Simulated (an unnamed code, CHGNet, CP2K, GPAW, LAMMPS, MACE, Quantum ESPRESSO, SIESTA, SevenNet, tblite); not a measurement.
**A faulty GPAW run on free surface of ionic liquid triethylsulfonium Cl- with Li salt at 450 K (71 atoms)**

Program: GPAW 26.7.0, a calculation on a cell of 18 C, 3 S, 45 H, 4 Cl and 1 Li, with vacuum.

run.py reads:

```python
import numpy as np
from ase.io import read
from gpaw import GPAW, FermiDirac

atoms = read("structure.xyz")
atoms.calc = GPAW(
    mode="lcao",
    basis="dzp",
    h=0.2,
    xc="PBE96",
    kpts={"size": (1, 1, 1), "gamma": True},
    occupations=FermiDirac(0.05),
    maxiter=60,
    symmetry={"point_group": False},
    txt="gpaw.txt",
)
energy = atoms.get_potential_energy(force_consistent=True)
forces = atoms.get_forces()
print(f"energy {energy:.6f} eV")
print("forces (eV/A)")
for i, (a, f) in enumerate(zip(atoms, forces)):
    print(f"{i:4d} {a.symbol:2s} {f[0]:10.5f} {f[1]:10.5f} {f[2]:10.5f}")
print(f"Fermi level {atoms.calc.get_fermi_level():.4f} eV")
for k in range(len(atoms.calc.get_ibz_k_points())):
    for s in range(atoms.calc.get_number_of_spins()):
        e = atoms.calc.get_eigenvalues(kpt=k, spin=s)
        n = np.searchsorted(e, atoms.calc.get_fermi_level())
        print(f"k {k} spin {s} levels about the Fermi level:", np.round(e[max(n - 6, 0):n], 4).tolist(), "|", np.round(e[n:n + 6], 4).tolist())
```

structure.xyz reads:

```xyz
71
Lattice="8.91343 0.00000 0.00000 0.00000 8.91343 0.00000 0.00000 0.00000 21.57117" Properties=species:S:1:pos:R:3 pbc="T T T"
C 8.74434 6.80184 1.87669
C 0.53882 7.44049 3.07907
S 1.66628 6.20250 3.81292
C 3.02834 6.08966 2.63729
C 3.80015 7.30384 2.16273
C 2.49995 7.29832 4.93635
C 2.26027 6.95916 6.34732
H 0.37499 6.51420 0.96811
H 8.06318 7.47204 1.41615
H 8.11247 6.06488 2.28050
[... 57 atom lines left out ...]
Cl 6.82813 6.53417 8.68585
Cl 5.99321 4.05320 2.77621
Cl 2.54184 2.37177 0.90966
Li 5.02192 2.17488 1.58850
```

Run with:

```sh
> OMP_NUM_THREADS=1 python run.py > output.txt
```

Output:

```text
ValueError: not enough values to unpack (expected 2, got 1)
NameError: Unknown functional: PBE96.
```

gpaw.txt:

```text
Input parameters:
  mode=LCAO(),
  basis={'default': 'dzp'},
  h=0.2,
  kpts=MonkhorstPack(size=(1, 1, 1), gamma=True),
  maxiter=60,
  occupations=Occupations(name='fermi-dirac', width=0.05, fixmagmom=False),
  symmetry=Symmetry(point_group=False),
  xc=XC(name='PBE96')
timing:  # [seconds]
```

Wall time 1.1 s (1 thread of Arm Neoverse V2, shared host); peak memory 0.21 GiB.

Banners, paths, timers and routine set-up lines are dropped from the logs unmarked, and long logs keep their key lines alone; longer cuts are marked.

**Question.** Which part of the input is at fault, and how is it mended?

An unknown functional: functional PBE96.

The program stopped at the start.

[Also dropped from logs without a mark: logging warnings of Python, and SIESTA's first energy breakdown and zero terms.]

[Logs are printed without paths, hosts, clocks, repeated set-up lines and the standing remarks that a program may print on its own settings, such as how far it seeks lower states.]

[Hosts, paths, dates, database ids (printed as entryN), source tags and the programs' standing remarks are cut or masked in the printed files.]

[This study's Quantum ESPRESSO runs used version 7.5.]
